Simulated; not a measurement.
# Ca on Ni(111): change of the work function

How does Ca on the fcc site change the work function of Ni(111) as the layer fills?

Program: an electronic-structure code. Level of theory: plane-wave DFT, PBE, built-in PAW. Results are calculated unless marked as measured.

This is a report of a sequence of runs, with most program output left out.

**1. The starting structure**

The cell holds 4 atoms: 4 Ni. Cell: a = 2.489 Å, b = 2.489 Å, c = 24.097 Å, α = 90.0°, β = 90.0°, γ = 60.0°. Vacuum lies along c.

**2. The clean slab**

The bare slab comes first, as the zero from which every change is counted. The two lowest layers are held at bulk places and the upper ones relax. The dipole correction removes the false field that a one-sided slab makes across the periodic vacuum, so each face gets a flat vacuum level of its own.

input.yaml reads:

```yaml
crystal:
  lattice:
    - [2.4890158698, 0.0, 0.0]
    - [1.2445079349, 2.1555509736, 0.0]
    - [0.0, 0.0, 24.0968188426]
  atoms:
    - { symbol: Ni, position: [0.0, 0.0, 0.3734932839], spin: 0.7 }
    - { symbol: Ni, position: [0.3333333333, 0.3333333333, 0.4578310946], spin: 0.7 }
    - { symbol: Ni, position: [0.6666666667, 0.6666666667, 0.5421689054], spin: 0.7 }
    - { symbol: Ni, position: [0.0, 0.0, 0.6265067161], spin: 0.7 }
magnetization:
  spin_polarized: true
kpoints:
  mp_grid: { grid: [12, 12, 1] }
hamiltonian:
  xc: pbe
scf:
  occupations: { method: fermi_dirac, width: 0.1 }
  convergence: { dr2_threshold: 1.0e-08 }
efield:
  axis: 3
  dipole_correction: true
  ramp_position: 0.97
  ramp_width: 0.06
relax:
  f_tol: 0.02
  max_steps: 60
  constraints: [{ sites: [0, 1] }]
output:
  write_potential: true
  write_density: true
  volumetric_format: npy
```

Run with:

```sh
> dft run input.yaml --threads 4 --pin off --max-ram 16384MiB --backend cpu --events-out ev --progress --plain --runs-dir out
```

It took 29 s on 4 threads of Arm Neoverse V1, shared host; peak memory 0.53 GiB; 1.8 min of CPU time.

The steps of the relaxation:

```csv
step,energy less that of the first step (eV),largest force component (eV/Å)
1,0.0000,0.1468
2,-0.0014,0.0868
3,-0.0021,0.0025
```

Forces are held to the 6 operations that the run works with; a distortion that breaks them can't arise in this run.

The atoms that moved most (Å):

```csv
atom,dx,dy,dz,length
Ni4,0.000,0.000,-0.034,0.034
Ni3,0.000,0.000,-0.007,0.007
```

The relaxed structure:

```xyz
4
Lattice="2.4890 0.0000 0.0000 1.2445 2.1556 0.0000 0.0000 0.0000 24.0968" Properties=species:S:1:pos:R:3
Ni    0.0000    0.0000    9.0000
Ni    1.2445    0.7185   11.0323
Ni    2.4890    1.4370   13.0578
Ni    0.0000    0.0000   15.0630
```

This step gave:

```yaml
energy_at_zero_smearing: -23357.5774 eV
total_moment: 2.660 μB
site_moments: 0.6971, 0.7155, 0.7170, 0.7006 μB
work_function_upper_face: 5.072 eV
dipole_along_the_normal: 3.00e-4 e·Å
```

Running mean over 2.032 Å of the planar mean; the ramp of the sawtooth is left out. Electron's electrostatic potential energy less the Fermi level against z:

```csv
z (Å),electron's electrostatic potential energy less the Fermi level (eV)
3.0,5.08
3.5,5.08
4.0,5.08
4.5,5.08
5.0,5.08
5.5,5.07
6.0,5.03
6.5,4.90
7.0,4.40
7.5,2.24
8.0,-3.19
8.5,-8.38
9.0,-10.0
9.5,-10.3
10.0,-10.3
10.5,-10.4
11.0,-10.4
11.5,-10.4
12.0,-10.5
12.5,-10.5
13.0,-10.4
13.5,-10.5
14.0,-10.6
14.5,-10.5
15.0,-10.2
15.5,-8.78
16.0,-3.97
16.5,1.74
17.0,4.26
17.5,4.85
18.0,5.01
18.5,5.06
19.0,5.07
19.5,5.07
20.0,5.07
20.5,5.07
21.0,5.07
```

Site moment by atom:

```csv
atom,site moment (μB)
Ni1,0.697
Ni2,0.716
Ni3,0.717
Ni4,0.701
```

The relaxation took 3 steps and lowered the energy by 0.0021 eV; the largest force on the free atoms ends at 0.0025 eV/Å.

The work function of the upper face is 5.07 eV.

**3. The covered slab, k-mesh 4×4×1, coverage 0.111 ML**

System of this step: Ca/Ni(111). The cell holds 37 atoms: 36 Ni and 1 Ca. Cell: a = 7.467 Å, b = 7.467 Å, c = 26.798 Å, α = 90.0°, β = 90.0°, γ = 60.0°. Vacuum lies along c.

The clean slab as it ended is repeated in the plane and the adsorbate is set on one face; the cell's size fixes the coverage, and the k-mesh shrinks with it to keep the sampling density about even. Adsorbate and upper layers relax, since the dipole depends on the height.

input.yaml reads:

```yaml
crystal:
  lattice:
    - [7.4670476093, 0.0, 0.0]
    - [3.7335238046, 6.4666529209, 0.0]
    - [0.0, 0.0, 26.7984795913]
  atoms:
    - { symbol: Ni, position: [0.0, 0.0, 0.3358399483], spin: 0.7 }
    - { symbol: Ni, position: [0.1111111111, 0.1111111111, 0.4116753306], spin: 0.72 }
    - { symbol: Ni, position: [0.2222222222, 0.2222222222, 0.4872585113], spin: 0.72 }
    - { symbol: Ni, position: [0.0, 0.0, 0.5620828667], spin: 0.7 }
    - { symbol: Ni, position: [0.0, 0.3333333333, 0.3358399483], spin: 0.7 }
    - { symbol: Ni, position: [0.1111111111, 0.4444444444, 0.4116753306], spin: 0.72 }
    - { symbol: Ni, position: [0.2222222222, 0.5555555556, 0.4872585113], spin: 0.72 }
    - { symbol: Ni, position: [0.0, 0.3333333333, 0.5620828667], spin: 0.7 }
[... 25 atom lines left out ...]
    - { symbol: Ni, position: [0.7777777778, 0.7777777778, 0.4116753306], spin: 0.72 }
    - { symbol: Ni, position: [0.8888888889, 0.8888888889, 0.4872585113], spin: 0.72 }
    - { symbol: Ni, position: [0.6666666667, 0.6666666667, 0.5620828667], spin: 0.7 }
    - { symbol: Ca, position: [0.1111111111, 0.1111111111, 0.6641600517] }
magnetization:
  spin_polarized: true
kpoints:
  mp_grid: { grid: [4, 4, 1] }
hamiltonian:
  xc: pbe
scf:
  occupations: { method: fermi_dirac, width: 0.1 }
  convergence: { dr2_threshold: 1.0e-08 }
efield:
  axis: 3
  dipole_correction: true
  ramp_position: 0.97
  ramp_width: 0.06
relax:
  f_tol: 0.02
  max_steps: 60
  constraints:
    - { sites: [0, 1, 4, 5, 8, 9, 12, 13, 16, 17, 20, 21, 24, 25, 28, 29, 32, 33] }
output:
  write_potential: true
  write_density: true
  volumetric_format: npy
```

The job ended after 38 min (4 threads; peak memory 10 GiB; 2.4 h of CPU time).

Step by step:

```csv
step,energy less that of the first step (eV),largest force component (eV/Å)
1,0.0000,1.7378
2,-0.3286,1.4301
3,-0.5550,0.6528
4,-0.5973,0.4378
5,-0.6099,0.1507
6,-0.6157,0.0089
```

The run keeps the 6 symmetry operations that it works with, so distortions that break them were not tested.

The atoms that moved most (Å):

```csv
atom,dx,dy,dz,length
Ca37,0.000,0.000,-0.554,0.554
Ni32,0.008,-0.005,0.043,0.044
Ni20,-0.008,-0.005,0.043,0.044
Ni24,0.000,0.009,0.043,0.044
Ni16,0.018,-0.010,-0.032,0.038
Ni4,-0.018,-0.010,-0.032,0.038
Ni8,0.000,0.021,-0.032,0.038
Ni12,-0.002,0.001,0.029,0.029
```

The relaxed structure:

```cif
data_structure
_symmetry_space_group_name_H-M 'P 1'
_symmetry_Int_Tables_number 1
_cell_length_a 7.4670
_cell_length_b 7.4670
_cell_length_c 26.7985
_cell_angle_alpha 90.000
_cell_angle_beta 90.000
_cell_angle_gamma 60.000
_cell_volume 1294.01
loop_
_atom_site_label
_atom_site_type_symbol
_atom_site_fract_x
_atom_site_fract_y
_atom_site_fract_z
_atom_site_occupancy
Ni1 Ni 0.00000 0.00000 0.33584 1
Ni2 Ni 0.11111 0.11111 0.41168 1
Ni3 Ni 0.22267 0.22267 0.48680 1
Ni4 Ni 0.99841 0.99841 0.56090 1
Ni5 Ni 0.00000 0.33333 0.33584 1
Ni6 Ni 0.11111 0.44444 0.41168 1
Ni7 Ni 0.22242 0.55546 0.48810 1
Ni8 Ni 0.99841 0.33651 0.56090 1
Ni9 Ni 0.00000 0.66667 0.33584 1
Ni10 Ni 0.11111 0.77778 0.41168 1
Ni11 Ni 0.22267 0.88799 0.48680 1
Ni12 Ni 0.99968 0.66683 0.56318 1
Ni13 Ni 0.33333 0.00000 0.33584 1
Ni14 Ni 0.44444 0.11111 0.41168 1
Ni15 Ni 0.55546 0.22242 0.48810 1
Ni16 Ni 0.33651 0.99841 0.56090 1
Ni17 Ni 0.33333 0.33333 0.33584 1
Ni18 Ni 0.44444 0.44444 0.41168 1
Ni19 Ni 0.55546 0.55546 0.48810 1
Ni20 Ni 0.33263 0.33263 0.56368 1
Ni21 Ni 0.33333 0.66667 0.33584 1
Ni22 Ni 0.44444 0.77778 0.41168 1
Ni23 Ni 0.55748 0.88792 0.48700 1
Ni24 Ni 0.33263 0.66808 0.56368 1
Ni25 Ni 0.66667 0.00000 0.33584 1
Ni26 Ni 0.77778 0.11111 0.41168 1
Ni27 Ni 0.88799 0.22267 0.48680 1
Ni28 Ni 0.66683 0.99968 0.56318 1
Ni29 Ni 0.66667 0.33333 0.33584 1
Ni30 Ni 0.77778 0.44444 0.41168 1
Ni31 Ni 0.88792 0.55748 0.48700 1
Ni32 Ni 0.66808 0.33263 0.56368 1
Ni33 Ni 0.66667 0.66667 0.33584 1
Ni34 Ni 0.77778 0.77778 0.41168 1
Ni35 Ni 0.88792 0.88792 0.48700 1
Ni36 Ni 0.66683 0.66683 0.56318 1
Ca37 Ca 0.11111 0.11111 0.64349 1
```

Numbers from this step:

| Property | Result |
| --- | --- |
| energy at zero smearing | -212036.5174 eV |
| total moment | 22.57 μB |
| work function, upper face | 2.192 eV |
| work function, lower face | 5.076 eV |
| dipole along the normal | 0.7694 e·Å |
| step between the vacuum levels | -2.883 eV |

Running mean over 2.032 Å of the planar mean; the ramp of the sawtooth is left out. Electron's electrostatic potential energy less the Fermi level against z:

```csv
z (Å),electron's electrostatic potential energy less the Fermi level (eV)
3.5,5.08
4.0,5.08
4.5,5.07
5.0,5.07
5.5,5.06
6.0,5.02
6.5,4.89
7.0,4.40
7.5,2.24
8.0,-3.19
8.5,-8.39
9.0,-10.0
9.5,-10.3
10.0,-10.3
10.5,-10.3
11.0,-10.4
11.5,-10.4
12.0,-10.5
12.5,-10.4
13.0,-10.4
13.5,-10.4
14.0,-10.5
14.5,-10.4
15.0,-10.1
15.5,-9.08
16.0,-5.08
16.5,-0.493
17.0,1.11
17.5,1.10
18.0,1.19
18.5,1.63
19.0,1.98
19.5,2.11
20.0,2.15
20.5,2.18
21.0,2.19
21.5,2.19
22.0,2.19
22.5,2.19
23.0,2.19
23.5,2.19
```

Site moment by element, in μB:

```csv
element,atoms,mean,spread (r.m.s.),least,largest
Ni,36,0.672,0.067,0.462,0.720
Ca,1,-0.036,0.000,-0.036,-0.036
```

The atoms farthest from the mean of their element:

```csv
atom,"x, y, z (Å)",site moment (μB)
Ni16,"2.51, -0.01, 15.03",0.462
Ni4,"-0.02, -0.01, 15.03",0.462
Ni8,"1.24, 2.18, 15.03",0.462
Ni34,"8.71, 5.03, 11.03",0.720
Ni18,"4.98, 2.87, 11.03",0.714
Ni2,"1.24, 0.72, 11.03",0.713
Ni30,"7.47, 2.87, 11.03",0.710
Ni6,"2.49, 2.87, 11.03",0.710
```

The relaxation took 6 steps and lowered the energy by 0.62 eV; the largest force on the free atoms ends at 0.0089 eV/Å.

The covered face has 2.19 eV, -2.88 eV against the clean one; the bare back face has moved by -0.01 eV, a measure of how thin the slab is.

**4. Adsorbate added, k-mesh 6×6×1, coverage 0.25 ML**

System of this step: Ca/Ni(111). The cell holds 17 atoms: 16 Ni and 1 Ca. Its edges and angles: a = 4.978 Å, b = 4.978 Å, c = 26.798 Å, α = 90.0°, β = 90.0°, γ = 60.0°. Vacuum lies along c.

Another coverage, to see how the dipoles act on each other as their distance changes.

input.yaml reads:

```yaml
crystal:
  lattice:
    - [4.9780317395, 0.0, 0.0]
    - [2.4890158698, 4.3111019473, 0.0]
    - [0.0, 0.0, 26.7984795913]
  atoms:
    - { symbol: Ni, position: [0.0, 0.0, 0.3358399483], spin: 0.7 }
    - { symbol: Ni, position: [0.1666666667, 0.1666666667, 0.4116753306], spin: 0.72 }
    - { symbol: Ni, position: [0.3333333333, 0.3333333333, 0.4872585113], spin: 0.72 }
    - { symbol: Ni, position: [0.0, 0.0, 0.5620828667], spin: 0.7 }
    - { symbol: Ni, position: [0.0, 0.5, 0.3358399483], spin: 0.7 }
    - { symbol: Ni, position: [0.1666666667, 0.6666666667, 0.4116753306], spin: 0.72 }
    - { symbol: Ni, position: [0.3333333333, 0.8333333333, 0.4872585113], spin: 0.72 }
    - { symbol: Ni, position: [0.0, 0.5, 0.5620828667], spin: 0.7 }
    - { symbol: Ni, position: [0.5, 0.0, 0.3358399483], spin: 0.7 }
    - { symbol: Ni, position: [0.6666666667, 0.1666666667, 0.4116753306], spin: 0.72 }
    - { symbol: Ni, position: [0.8333333333, 0.3333333333, 0.4872585113], spin: 0.72 }
    - { symbol: Ni, position: [0.5, 0.0, 0.5620828667], spin: 0.7 }
    - { symbol: Ni, position: [0.5, 0.5, 0.3358399483], spin: 0.7 }
    - { symbol: Ni, position: [0.6666666667, 0.6666666667, 0.4116753306], spin: 0.72 }
    - { symbol: Ni, position: [0.8333333333, 0.8333333333, 0.4872585113], spin: 0.72 }
    - { symbol: Ni, position: [0.5, 0.5, 0.5620828667], spin: 0.7 }
    - { symbol: Ca, position: [0.1666666667, 0.1666666667, 0.6641600517] }
magnetization:
  spin_polarized: true
kpoints:
  mp_grid: { grid: [6, 6, 1] }
hamiltonian:
  xc: pbe
scf:
  occupations: { method: fermi_dirac, width: 0.1 }
  convergence: { dr2_threshold: 1.0e-08 }
efield:
  axis: 3
  dipole_correction: true
  ramp_position: 0.97
  ramp_width: 0.06
relax:
  f_tol: 0.02
  max_steps: 60
  constraints: [{ sites: [0, 1, 4, 5, 8, 9, 12, 13] }]
output:
  dos: { projected: true, e_range: [-8, 4] }
  write_potential: true
  write_density: true
  volumetric_format: npy
  elf: true
```

Elapsed: 10 min, on 4 threads; peak memory 3.1 GiB; 40 min of CPU time.

Relaxation path:

```csv
step,energy less that of the first step (eV),largest force component (eV/Å)
1,0.0000,1.2639
2,-0.2362,0.9541
3,-0.3061,0.7796
4,-0.3984,0.2293
5,-0.4089,0.0667
6,-0.4105,0.0024
```

Forces are held to the 6 operations that the run works with; a distortion that breaks them can't arise in this run.

The atoms that moved most (Å):

```csv
atom,dx,dy,dz,length
Ca17,0.000,0.000,-0.484,0.484
Ni16,0.000,0.000,0.146,0.146
Ni15,0.000,0.000,-0.040,0.040
Ni4,-0.020,-0.012,-0.010,0.025
Ni8,0.000,0.023,-0.010,0.025
Ni12,0.020,-0.012,-0.010,0.025
Ni7,0.000,-0.009,0.015,0.017
Ni11,-0.008,0.005,0.015,0.017
```

The relaxed structure:

```xyz
17
Lattice="4.9780 0.0000 0.0000 2.4890 4.3111 0.0000 0.0000 0.0000 26.7985" Properties=species:S:1:pos:R:3
Ni    0.0000    0.0000    9.0000
Ni    1.2445    0.7185   11.0323
Ni    2.4971    1.4417   13.0724
Ni   -0.0203   -0.0117   15.0532
Ni    1.2445    2.1556    9.0000
Ni    2.4890    2.8741   11.0323
Ni    3.7335    3.5832   13.0724
Ni    1.2445    2.1789   15.0532
Ni    2.4890    0.0000    9.0000
Ni    3.7335    0.7185   11.0323
Ni    4.9699    1.4417   13.0724
Ni    2.5093   -0.0117   15.0532
Ni    3.7335    2.1556    9.0000
Ni    4.9780    2.8741   11.0323
Ni    6.2225    3.5926   13.0183
Ni    3.7335    2.1556   15.2089
Ca    1.2445    0.7185   17.3149
```

Numbers from this step:

```yaml
energy_at_zero_smearing: -95248.4708 eV
total_moment: 9.556 μB
work_function_upper_face: 2.461 eV
work_function_lower_face: 5.069 eV
dipole_along_the_normal: 0.3093 e·Å
step_between_the_vacuum_levels: -2.608 eV
```

Running mean over 2.032 Å of the planar mean; the ramp of the sawtooth is left out. Table of electron's electrostatic potential energy less the Fermi level by z:

```csv
z (Å),electron's electrostatic potential energy less the Fermi level (eV)
3.5,5.07
4.0,5.07
4.5,5.07
5.0,5.07
5.5,5.06
6.0,5.02
6.5,4.88
7.0,4.39
7.5,2.23
8.0,-3.19
8.5,-8.39
9.0,-10.0
9.5,-10.3
10.0,-10.3
10.5,-10.3
11.0,-10.4
11.5,-10.4
12.0,-10.4
12.5,-10.4
13.0,-10.4
13.5,-10.4
14.0,-10.3
14.5,-10.2
15.0,-10.1
15.5,-9.34
16.0,-6.11
16.5,-2.63
17.0,-1.83
17.5,-2.09
18.0,-1.59
18.5,-0.125
19.0,1.18
19.5,1.84
20.0,2.15
20.5,2.31
21.0,2.39
21.5,2.43
22.0,2.45
22.5,2.46
23.0,2.46
23.5,2.46
```

The density of states has structure finer than the step of the table below, so its rows give means over 0.25 eV, whole bins alone (the curve runs from -8 to 1.98 eV). Peaks (eV: height): total -2.140: 58.2, -2.080: 58.5, -1.530: 67.5, -0.960: 66.6, -0.900: 60.6, -0.780: 61.8, -0.660: 65.2; up -2.200: 31.4, -2.140: 42.3, -1.530: 34.0, -1.110: 33.9, -0.960: 32.5, -0.780: 43.8, -0.690: 40.3; down -1.740: 36.1, -1.530: 33.5, -1.350: 37.2, -0.960: 34.1, -0.900: 40.6, -0.150: 42.0, 0.210: 36.5.

Table of density of states by energy, zero at the Fermi level; means over each step; values in states/eV a cell:

```csv
energy (eV),total,up,down
-7.75,0.887,0.448,0.440
-7.50,0.913,0.457,0.455
-7.25,1.45,0.691,0.759
-7.00,2.49,1.25,1.24
-6.75,1.75,0.893,0.854
-6.50,2.00,1.01,0.990
-6.25,1.75,0.905,0.849
-6.00,3.29,1.55,1.74
-5.75,2.16,1.15,1.00
-5.50,3.23,1.68,1.54
-5.25,2.44,1.17,1.27
-5.00,6.83,4.37,2.46
-4.75,6.35,3.17,3.18
-4.50,9.83,7.48,2.35
-4.25,11.7,6.38,5.37
-4.00,21.1,14.8,6.34
-3.75,21.6,15.0,6.61
-3.50,21.7,11.5,10.2
-3.25,25.8,13.6,12.2
-3.00,26.9,15.4,11.5
-2.75,25.7,15.6,10.1
-2.50,34.5,19.1,15.3
-2.25,42.1,27.8,14.3
-2.00,47.0,26.6,20.4
-1.75,41.0,15.2,25.8
-1.50,49.0,22.3,26.7
-1.25,40.5,22.2,18.3
-1.00,49.9,27.4,22.5
-0.75,50.8,34.5,16.3
-0.50,45.7,20.3,25.3
-0.25,26.4,3.81,22.6
0.00,29.2,3.63,25.6
0.25,25.9,4.33,21.6
0.50,8.02,2.64,5.38
0.75,9.16,3.27,5.88
1.00,7.63,4.11,3.53
1.25,5.40,2.94,2.46
1.50,14.0,7.59,6.46
1.75,6.42,1.34,5.08
```

(Part 1 of 2 ends here.)

[Logs are printed without paths, hosts, clocks, repeated set-up lines and the standing remarks that a program may print on its own settings, such as how far it seeks lower states.]

[Hosts, paths, dates, database ids (printed as entryN), source tags and the programs' standing remarks are cut or masked in the printed files.]

[Maps of the electrostatic potential energy from the program leave out the sawtooth potential of an applied field or a dipole correction, so their vacuum need not be flat; planar profiles and work functions include it.]

[The density of states shown here was stored with 400 of the rows of the run's finer table, so its peaks can read low, often by over a quarter, or be missed, and its means over a window can be off by a tenth or more.]
